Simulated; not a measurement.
**The W2NCl2 MXene monolayer under a gate**

Aim: charge, voltage and capacitance of the W2NCl2 MXene monolayer in a field-effect set-up.

Calculated with an electronic-structure code; plane-wave DFT, PBE-D3(BJ), built-in PAW.

### 1. Starting point

The cell holds 5 atoms: 2 Cl, 2 W and 1 N. Cell: a = 3.054 Å, b = 3.054 Å, c = 42.792 Å, α = 90.0°, β = 90.0°, γ = 120.0°. Vacuum lies along c.

### 2. Relaxation

The starting cell is a guess, so the in-plane lattice and the atoms are relaxed first, with the slab cut off from its images along the normal.

input.yaml reads:

```yaml
crystal:
  lattice:
    - [3.053908, 0.0, 0.0]
    - [-1.526954, 2.6447619088, 0.0]
    - [0.0, 0.0, 42.7923365952]
  atoms:
    - { symbol: Cl, position: [0.3333333333, 0.6666666667, 0.4311519648] }
    - { symbol: W, position: [0.6666666667, 0.3333333333, 0.471840969], spin: 1.0 }
    - { symbol: "N", position: [0.0, 0.0, 0.5] }
    - { symbol: W, position: [0.3333333333, 0.6666666667, 0.528159031], spin: 1.0 }
    - { symbol: Cl, position: [0.6666666667, 0.3333333333, 0.5688480352] }
  periodic: [true, true, false]
magnetization:
  spin_polarized: true
kpoints:
  mp_grid: { grid: [12, 12, 1] }
hamiltonian:
  xc: pbe
  dispersion: d3bj
scf:
  occupations: { method: fermi_dirac, width: 0.05 }
  convergence: { dr2_threshold: 1.0e-09 }
relax:
  f_tol: 0.004
  max_steps: 90
  cell: {}
output:
  write_potential: true
  write_density: true
  volumetric_format: npy
```

Launch:

```sh
$ dft run input.yaml --threads 4 --pin off --max-ram 12288MiB --backend cpu --events-out ev --progress --plain --runs-dir out
```

Numbers of over 12 decimals in the logs are rounded to 6 here.

Output:

```text
Warning: relax.cell: scf.convergence.dr2_threshold = 1e-9 eV is looser than the 1.97967771843e-10 eV advised for a relaxation that steers and ends on the stress (1e-10 eV for each atom of the cell: 5, times the square of relax.cell.stress_2d_tol = 0.05 N/m over 15.9 Å (the atoms' height at the walk's start and 5 Å past either face), 3.146e-2 GPa, over a crystal's default 0.05). What an SCF threshold leaves in a stress goes as its square root, and in the free energy as the threshold itself, and one threshold admits the most on a small cell: [figures from the program's tests cut] Set scf.convergence.dr2_threshold to 1.97967771843e-10 eV or tighter. [rest of the remark cut]
Engine: dft, aarch64-unknown-linux-gnu
Pseudopotentials: kind: paw
Pseudopotential: Cl, paw, valence charge 7, recommended cutoff 420 eV (normal), Cl.paw
Pseudopotential: W, paw, valence charge 14, recommended cutoff 420 eV (normal), W.paw
Pseudopotential: N, paw, valence charge 5, recommended cutoff 420 eV (normal), N.paw
Functional definition: PBE
  parameter kappa = 0.804
  parameter beta = 0.066725
  exchange = pbe_x(kappa = kappa, mu = beta*pi^2/3)
  correlation = pbe_c(beta = beta)
Crystal: 5 atoms, lattice volume = 345.628 Å³
Basis set: ecut = 420 eV, 6707 PW (Γ), exchange–correlation on 48×48×576 points (8 copies of the dense FFT grid, shifted against one another)
Bands: 30, of which v1, the nominal top of the filled ones, is band 24 counted from 1 (23 counted from 0)
Symmetry: 12 space group operations
Space group: P-3m1 (ITA 164), of the structure as read, at distance tolerance 7.0e-5 Å
Magnetic group: BNS 164.85 (UNI 1315), of the structure as read, at distance tolerance 7.0e-5 Å
k-points: 19 of 144
Non-local potential: Cl, projectors of the file, l = 0: 2, l = 1: 2, l = 2: 2
Non-local potential: W, projectors of the file, l = 0: 3, l = 1: 2, l = 2: 2, l = 3: 1
Non-local potential: N, projectors of the file, l = 0: 2, l = 1: 2, l = 2: 1
PAW form: soft (Blöchl's): semilocal exchange-correlation on the pseudo side does not see the compensation charge
PAW one-centre angular grid: Cl, 110 points (default); XC on 64 Gauss nodes
PAW one-centre angular grid: W, 590 points (default); XC on 64 Gauss nodes
PAW one-centre angular grid: N, 110 points (default); XC on 64 Gauss nodes
Initial density: superposition of atomic densities (neutral atoms: chi_scale 0, normalization atom)
Starting moments: Σ|m| = 2 μB on 2 of 5 sites
Initial wavefunctions: pseudopotential atomic-orbital guess
Functional: x = pbe(κ = 0.804, μ = 0.219515), c = pbe(β = 0.066725)
SCF iter   1: F=—  HF=-23315.392902 eV  |F-HF|=—  |Δ(HF+E_count)|=         —  Δρ=2.37e-2 (↑2.37e-2 ↓2.13e-2)  dr2=1.21e1  dr2_m=8.59e-2  M=1.053 μB ∫|m|=1.069 μB  β_m=0.30  ethr=3.10e-3  ⟨swp⟩=17.2  Hψ=9657  notcnv=0
Mixer restart at iter 1: flushing history
preconditioner: auto → LDOS  [metal: Δε(μ)=0.030 eV  Ē_g=10.393 eV  σ=0.050 eV  W_gap=0.15  n_scr=26 (ndim 8)  ℏωp=11.1 eV  f_vac=0.777  D(μ)=4.20/eV (n_scr^D=20)]
spin=Collinear: LDOS preconditioning applied to the charge; magnetization (m = ρ↑ − ρ↓) channel mixes plain (no charge-response kernel on spin).
SCF iter   2: F=—  HF=-23314.592958 eV  |F-HF|=—  |Δ(HF+E_count)|=   8.00e-1  Δρ=1.84e-2 (↑1.84e-2 ↓1.68e-2)  dr2=7.47e0  dr2_m=5.56e-2  M=0.954 μB ∫|m|=0.968 μB  β_m=0.65  ethr=3.10e-3  ⟨swp⟩=3.2  Hψ=1935  notcnv=0  defer=22
SCF iter   3: F=—  HF=-23313.541297 eV  |F-HF|=—  |Δ(HF+E_count)|=    1.05e0  Δρ=4.36e-3 (↑3.90e-3 ↓4.36e-3)  dr2=1.71e-1  dr2_m=5.44e-3  M=0.474 μB ∫|m|=0.484 μB  β_m=0.70  ethr=3.10e-3  ⟨swp⟩=5.5  Hψ=3557  notcnv=0  defer=22
SCF iter   4: F=—  HF=-23313.558388 eV  |F-HF|=—  |Δ(HF+E_count)|=         —  Δρ=2.48e-3 (↑2.48e-3 ↓2.47e-3)  dr2=1.24e-2  dr2_m=1.83e-2  M=0.185 μB ∫|m|=0.200 μB  β_m=0.70  ethr=3.64e-4  ⟨swp⟩=5.5  Hψ=3383  notcnv=0  defer=15
SCF iter   5: F=—  HF=-23313.558606 eV  |F-HF|=—  |Δ(HF+E_count)|=   2.18e-4  Δρ=1.22e-3 (↑1.11e-3 ↓1.22e-3)  dr2=7.01e-4  dr2_m=4.17e-3  M=0.105 μB ∫|m|=0.114 μB  β_m=0.85  ethr=2.63e-5  ⟨swp⟩=3.5  Hψ=2668  notcnv=0  defer=15
SCF iter   6: F=—  HF=-23313.559242 eV  |F-HF|=—  |Δ(HF+E_count)|=   6.36e-4  Δρ=2.22e-4 (↑2.22e-4 ↓2.19e-4)  dr2=5.26e-5  dr2_m=1.42e-4  M=0.026 μB ∫|m|=0.029 μB  β_m=0.88  ethr=1.49e-6  ⟨swp⟩=3.7  Hψ=3007  notcnv=0  defer=15
SCF iter   7: F=—  HF=-23313.559345 eV  |F-HF|=—  |Δ(HF+E_count)|=   1.03e-4  Δρ=6.81e-5 (↑6.81e-5 ↓6.76e-5)  dr2=3.36e-5  dr2_m=1.13e-5  M=0.008 μB ∫|m|=0.009 μB  β_m=0.82  ethr=1.12e-7  ⟨swp⟩=4.1  Hψ=3088  notcnv=0  defer=15
SCF iter   8: F=—  HF=-23313.559347 eV  |F-HF|=—  |Δ(HF+E_count)|=   2.33e-6  Δρ=2.29e-5 (↑2.29e-5 ↓1.74e-5)  dr2=3.25e-6  dr2_m=8.08e-7  M=0.002 μB ∫|m|=0.002 μB  β_m=0.81  ethr=7.14e-8  ⟨swp⟩=3.1  Hψ=2459  notcnv=0  defer=15
SCF iter   9: F=—  HF=-23313.559349 eV  |F-HF|=—  |Δ(HF+E_count)|=   2.29e-6  Δρ=8.73e-6 (↑5.04e-6 ↓8.73e-6)  dr2=6.48e-7  dr2_m=4.99e-8  M=0.000 μB ∫|m|=0.000 μB  β_m=0.80  ethr=6.91e-9  ⟨swp⟩=3.4  Hψ=2765  notcnv=0  defer=15
SCF iter  10: F=—  HF=-23313.559349 eV  |F-HF|=—  |Δ(HF+E_count)|=   1.44e-7  Δρ=2.21e-6 (↑2.21e-6 ↓1.73e-6)  dr2=1.60e-8  dr2_m=9.18e-9  M=0.000 μB ∫|m|=0.000 μB  β_m=0.79  ethr=1.38e-9  ⟨swp⟩=3.6  Hψ=2776  notcnv=0  defer=15
SCF iter  11: F=—  HF=-23313.559349 eV  |F-HF|=—  |Δ(HF+E_count)|=   6.57e-8  Δρ=7.58e-7 (↑7.58e-7 ↓6.35e-7)  dr2=3.87e-10  dr2_m=1.46e-9  M=0.000 μB ∫|m|=0.000 μB  β_m=0.90  ethr=3.40e-11  ⟨swp⟩=3.6  Hψ=2834  notcnv=0  defer=15
SCF iter  12: F=—  HF=-23313.559349 eV  |F-HF|=—  |Δ(HF+E_count)|=   1.14e-8  Δρ=1.66e-7 (↑1.34e-7 ↓1.66e-7)  dr2=1.46e-11  dr2_m=6.79e-11  M=0.000 μB ∫|m|=0.000 μB  β_m=0.95  ethr=1.00e-12  ⟨swp⟩=4.5  Hψ=3416  notcnv=0  defer=15
SCF iter  13: F=-23313.559349 eV  HF=-23313.559349 eV  |F-HF|=5.82e-11  |Δ(HF+E_count)|=  4.66e-10  Δρ=2.01e-8 (↑2.01e-8 ↓1.92e-8)  dr2=8.49e-13  dr2_m=9.49e-13  M=-0.000 μB ∫|m|=0.000 μB  ethr=1.00e-12  ⟨swp⟩=9.8  Hψ=9252  notcnv=0
WARN: the starting moments were not kept: the SCF closed with an absolute magnetisation of 1.4e-6 μB, where they sum to 2 μB in size (2 sites). That is at most 0.1 of that sum. Measured as dr2_m measures the in/out step, that magnetisation stands 2.6e-13 eV from none, at or under the dr2_threshold of 1.0e-9 eV: it is no larger than a step whose dr2_m would equal this threshold. The system may hold no moment; this SCF [...]
SCF 1 converged in 13 iterations: F = -23313.559349 eV  dr2 = 8.49e-13
  greatest PAW one-centre occupation: 0.999 electrons in one spin orbital (limit 2), on the W atom at site 3 (counted from 0), in its partial waves of l = 0
[...]
relax step   6: F+E_penalty+E_count = -23314.26617429 eV  Δ(F+E_penalty+E_count) = -7.523e-4 eV  max|allowed force component| = 1.984e-3 eV/Å  Δτ_max = 0.0056 Å  P = +0.009 N/m  Ω = 316.728 Å³  energy of the carried Pulay correction = +6.447e-3 eV  fix = [c, alpha, beta]  reactions: c +0.000 N/m  (7 SCF iters, accepted)
[...]
relax step   7: F+E_penalty+E_count = -23314.26214932 eV  Δ(F+E_penalty+E_count) = +4.025e-3 eV  max|allowed force component| = 2.243e-3 eV/Å  Δτ_max = 0.0000 Å  P = -0.089 N/m  Ω = 316.728 Å³  fix = [c, alpha, beta]  reactions: c -0.000 N/m  stress off target by 8.87e-2 N/m on what of the cell is left free  SCF on the basis re-selected at this cell (its energy is not comparable with the rows above)  (6 SCF iters)
[...]
relax step   8: F+E_penalty+E_count = -23314.26219483 eV  Δ(F+E_penalty+E_count) = -4.551e-5 eV  max|allowed force component| = 9.459e-4 eV/Å  Δτ_max = 0.0007 Å  P = +0.008 N/m  Ω = 316.575 Å³  energy of the carried Pulay correction = +3.438e-5 eV  fix = [c, alpha, beta]  reactions: c +0.000 N/m  (6 SCF iters, accepted)
iter 1 solved again at ethr=1.41e-7 eV; its pass at ethr=3.10e-3 eV (dr2=6.64e-5 eV) is discarded
SCF iter   1: F=—  HF=-23314.261981 eV  |F-HF|=—  |Δ(HF+E_count)|=         —  Δρ=6.59e-7 (↑6.28e-7 ↓6.59e-7)  dr2=1.89e-9  dr2_m=1.10e-11  M=0.000 μB ∫|m|=0.000 μB  β_m=0.65  ethr=1.41e-7  ⟨swp⟩=7.6  Hψ=15902  notcnv=0
eigensolver tolerance schedule: the retry pair's looser diagonalisation over-reported the residual by 35175.42 of it (diagonalisation noise at an unbounded share of the residual, at the tolerance the schedule requests for it); recorded, not acted on — ethr = c·dr2/N_el stays at c = 1.0e-1
preconditioner: auto → LDOS  [metal: Δε(μ)=0.065 eV  Ē_g=9.572 eV  σ=0.050 eV  W_gap=0.29  n_scr=24 (ndim 8)  ℏωp=11.6 eV  f_vac=0.762  D(μ)=2.24/eV (n_scr^D=14)]
spin=Collinear: LDOS preconditioning applied to the charge; magnetization (m = ρ↑ − ρ↓) channel mixes plain (no charge-response kernel on spin).
SCF iter   2: F=—  HF=-23314.262155 eV  |F-HF|=—  |Δ(HF+E_count)|=   1.74e-4  Δρ=3.62e-7 (↑3.62e-7 ↓3.45e-7)  dr2=1.16e-9  dr2_m=2.63e-12  M=0.000 μB ∫|m|=0.000 μB  β_m=0.38  ethr=4.02e-12  ⟨swp⟩=8.2  Hψ=6104  notcnv=0
SCF iter   3: F=—  HF=-23314.262155 eV  |F-HF|=—  |Δ(HF+E_count)|=   3.18e-9  Δρ=2.27e-7 (↑2.27e-7 ↓2.17e-7)  dr2=2.47e-10  dr2_m=2.44e-12  M=0.000 μB ∫|m|=0.000 μB  β_m=0.69  ethr=2.47e-12  ⟨swp⟩=2.9  Hψ=1834  notcnv=0
SCF iter   4: F=-23314.262155 eV  HF=-23314.262155 eV  |F-HF|=2.36e-10  |Δ(HF+E_count)|=  6.33e-10  Δρ=9.73e-8 (↑9.22e-8 ↓9.73e-8)  dr2=7.02e-11  dr2_m=1.55e-13  M=0.000 μB ∫|m|=0.000 μB  ethr=1.00e-12  ⟨swp⟩=14.6  Hψ=10901  notcnv=0
the starting moments were not kept: the SCF closed with an absolute magnetisation of 8.8e-7 μB, where they sum to 2 μB in size (2 sites). That is at most 0.1 of that sum. Measured as dr2_m measures the in/out step, that magnetisation stands 6.8e-14 eV from none, at or under the dr2_threshold of 1.0e-9 eV: it is no larger than a step whose dr2_m would equal this threshold.
SCF 9 converged in 4 iterations: F = -23314.262155 eV  dr2 = 7.02e-11
relax step   9: F+E_penalty+E_count = -23314.26215463 eV  Δ(F+E_penalty+E_count) = +4.020e-5 eV  max|allowed force component| = 9.493e-4 eV/Å  Δτ_max = 0.0000 Å  P = +0.007 N/m  Ω = 316.575 Å³  fix = [c, alpha, beta]  reactions: c +0.000 N/m  stress off target by 7.38e-3 N/m on what of the cell is left free  SCF on the basis re-selected at this cell (its energy is not comparable with the rows above)  (4 SCF iters)
basis re-selected at this cell: Δ(F+E_penalty+E_count) = +4.020e-5 eV, ΔP = -0.000 N/m vs the last step (what re-selecting the basis moved, of the pressure what is left beyond the Pulay correction that the steps carried, after the strain that the cell walked since its last selection, with what the two solves' SCF thresholds leave and, on support functions, any second-order correction that the steps lacked; it is no m [...]
WARN: The input density's exchange-correlation potential varies sharply where the density is thin. Do not read a vacuum level from v_tot or v_xc, or from such a field of the output density. On a cell that repeats whose density bears no net charge and no dipole along the vacuum's axis use v_es (v_loc + v_h of the components); under efield.dipole_correction with no amplitude use v_es + v_field, which holds any external [...]
SCF converged after 4 iterations
Magnetization: 0.0000 μB (23.5000 up, 23.5000 down)
Absolute magnetization: 0.0000 μB (∫|ρ↑−ρ↓|, with the PAW one-centre terms)
Spin contamination: 0.0000 ħ² per cell (⟨S²⟩ above its minimum at these occupations)
Per-site moments (μB) at R_I (Å): [(-1.50780524234457e-8, 1.038866), (1.8878698237366967e-7, 0.912500), (-3.562327325844942e-8, 0.912500), (1.8878698235368575e-7, 0.912500), (-1.5078052423689193e-8, 1.038866)]
Free energy (F): -23314.262155 eV
Harris-Foulkes:  -23314.262155 eV  (|F-HF|=2.36e-10)
Internal energy: -23314.243758 eV  (E = F + TS)
E sigma→0 (E₀):  -23314.252956 eV
Entropy (-TS):   -0.018397 eV (-3.679 meV/atom)
Fermi energy:    -3.883230 eV
--- Per-component energies (eV) ---
  E_band       = -1185.029719
  E_kinetic    = 1361.833922
  E_local      = -223551.952494  (includes V_loc(G=0)·N_el)
  E_nonlocal   = 104.980473
  E_hartree    = 110981.765432
  E_xc         = -809.441316
  E_vxc        = -800.048986  (∫ρ·V_xc dr)
  E_paw        = -18571.060154  (= ΣΔE_a)
  E_vpaw       = -263.373835  (= ΣTr[D̂ρ^β])
  E_aug_tail   = 0.000165  (compensation charges beyond the density's cutoff)
  E_ewald      = 107171.359524
  E_disp       = -1.729309  (pairwise vdW)
  E_smearing   = -0.018397  (= −TS)
  E_closure    = -0.000000  (closes the sum)
  Σ components = -23314.262155   (vs F -23314.262155, Δ=0.00e0)
--- Forces (eV/Å), atoms counted from 1 ---
  atom   1  Cl     0.00000000     0.00000000    -0.00094927
  atom   2  W     -0.00000000     0.00000000    -0.00033844
  atom   3  N      0.00000000     0.00000000     0.00000000
  atom   4  W     -0.00000000    -0.00000000     0.00033844
  atom   5  Cl     0.00000000    -0.00000000     0.00094927
  max |Σ_I F_I| component: 9.25e-18 eV/Å
--- 2D stress c σ (N/m, compression-positive) ---
        0.007378      -0.000000       0.000000
       -0.000000       0.007378       0.000000
        0.000000       0.000000       0.000000
  P = ½ c Tr σ = 0.0074 N/m
--- Band table (eV; the first three rows and the last of 38) ---
  k-point 0 ↑: bands = [... 20 lower, -6.3299, -5.0583, -5.0583, -5.0186, -3.9868, -3.9868, -3.1270, -3.1270, ... 2 higher]
  k-point 1 ↑: bands = [... 20 lower, -6.5881, -5.4215, -4.9075, -4.7922, -4.1115, -3.8229, -3.0375, -3.0007, ... 2 higher]
  k-point 2 ↑: bands = [... 20 lower, -7.0127, -6.0374, -4.6829, -4.4613, -4.4469, -3.4669, -2.8118, -2.4178, ... 2 higher]
  k-point 18 ↓: bands = [... 20 lower, -5.2342, -4.6196, -4.3588, -4.3588, -2.5616, -2.5616, -1.5902, -1.0726, ... 2 higher]
  the weakly bound empty levels are not read free of the cell's end (no_gap_told)
--- Relaxed structure (7 steps of the walk, 7 accepted, 2 SCFs on fresh bases) ---
  F+E_penalty+E_count = -23314.26215463 eV   max|allowed force component| = 9.493e-4 eV/Å   (the final SCF, on the basis selected at the relaxed cell)
  cell:  # Å, volume = 316.5748 Å³
    - [2.922738, 0, 0]
    - [-1.461369, 2.531165, 0]
    - [0, 0, 42.7923365952]
  atoms:
    - { symbol: Cl, position: [0.333333, 0.666667, 0.422885] }
    - { symbol: W, position: [0.666667, 0.333333, 0.466574] }
    - { symbol: N, position: [0, 0, 0.500000] }
    - { symbol: W, position: [0.333333, 0.666667, 0.533426] }
    - { symbol: Cl, position: [0.666667, 0.333333, 0.577115] }
```

It took 75 s on 4 threads of Arm Neoverse V1, shared host; peak memory 0.88 GiB; 4.8 min of CPU time.

Step by step:

| step | energy less that of the first step (eV) | largest force component (eV/Å) | volume (Å³) |
| --- | --- | --- | --- |
| 1 | 0.0000 | 1.1698 | 345.63 |
| 2 | -0.4766 | 0.6025 | 337.33 |
| 3 | -0.6915 | 0.1770 | 311.59 |
| 4 | -0.7026 | 0.1516 | 318.96 |
| 5 | -0.7061 | 0.1262 | 316.63 |
| 6 | -0.7068 | 0.0020 | 316.73 |
| 7* | -0.7028 | 0.0022 | 316.73 |
| 8 | -0.7028 | 0.0009 | 316.57 |
| 9* | -0.7028 | 0.0009 | 316.57 |

Relaxation steps marked * repeat the geometry before them on a plane-wave basis chosen anew for their cell, so energy and pressure can jump there.

The run keeps the 12 symmetry operations that it works with, so distortions that break them were not tested.

| cell as run | before | after | change |
| --- | --- | --- | --- |
| a (Å) | 3.054 | 2.923 | -4.3 % |
| b (Å) | 3.054 | 2.923 | -4.3 % |

The atoms that moved most (Å, along periodic axes as changes of fractional coordinates times the final cell, across vacuum about the mean position):

| atom | dx | dy | dz | length |
| --- | --- | --- | --- | --- |
| Cl1 | 0.000 | 0.000 | -0.354 | 0.354 |
| Cl5 | 0.000 | 0.000 | 0.354 | 0.354 |
| W2 | 0.000 | 0.000 | -0.225 | 0.225 |
| W4 | 0.000 | 0.000 | 0.225 | 0.225 |

The relaxed structure:

```xyz
5
Lattice="2.9227 0.0000 0.0000 -1.4614 2.5312 0.0000 0.0000 0.0000 42.7923" Properties=species:S:1:pos:R:3
Cl    0.0000    1.6874   18.0962
W     1.4614    0.8437   19.9658
N     0.0000    0.0000   21.3962
W     0.0000    1.6874   22.8266
Cl    1.4614    0.8437   24.6961
```

Numbers from this step:

```
energy at zero smearing : -23314.2530 eV
```

The lattice constant a goes from 3.054 to 2.923 Å.

[end of part 1 of 3]

[Logs are printed without paths, hosts, clocks, repeated set-up lines and the standing remarks that a program may print on its own settings, such as how far it seeks lower states.]

[Hosts, paths, dates, database ids (printed as entryN), source tags and the programs' standing remarks are cut or masked in the printed files.]

[Maps of the electrostatic potential energy from the program leave out the sawtooth potential of an applied field or a dipole correction, so their vacuum need not be flat; planar profiles and work functions include it.]
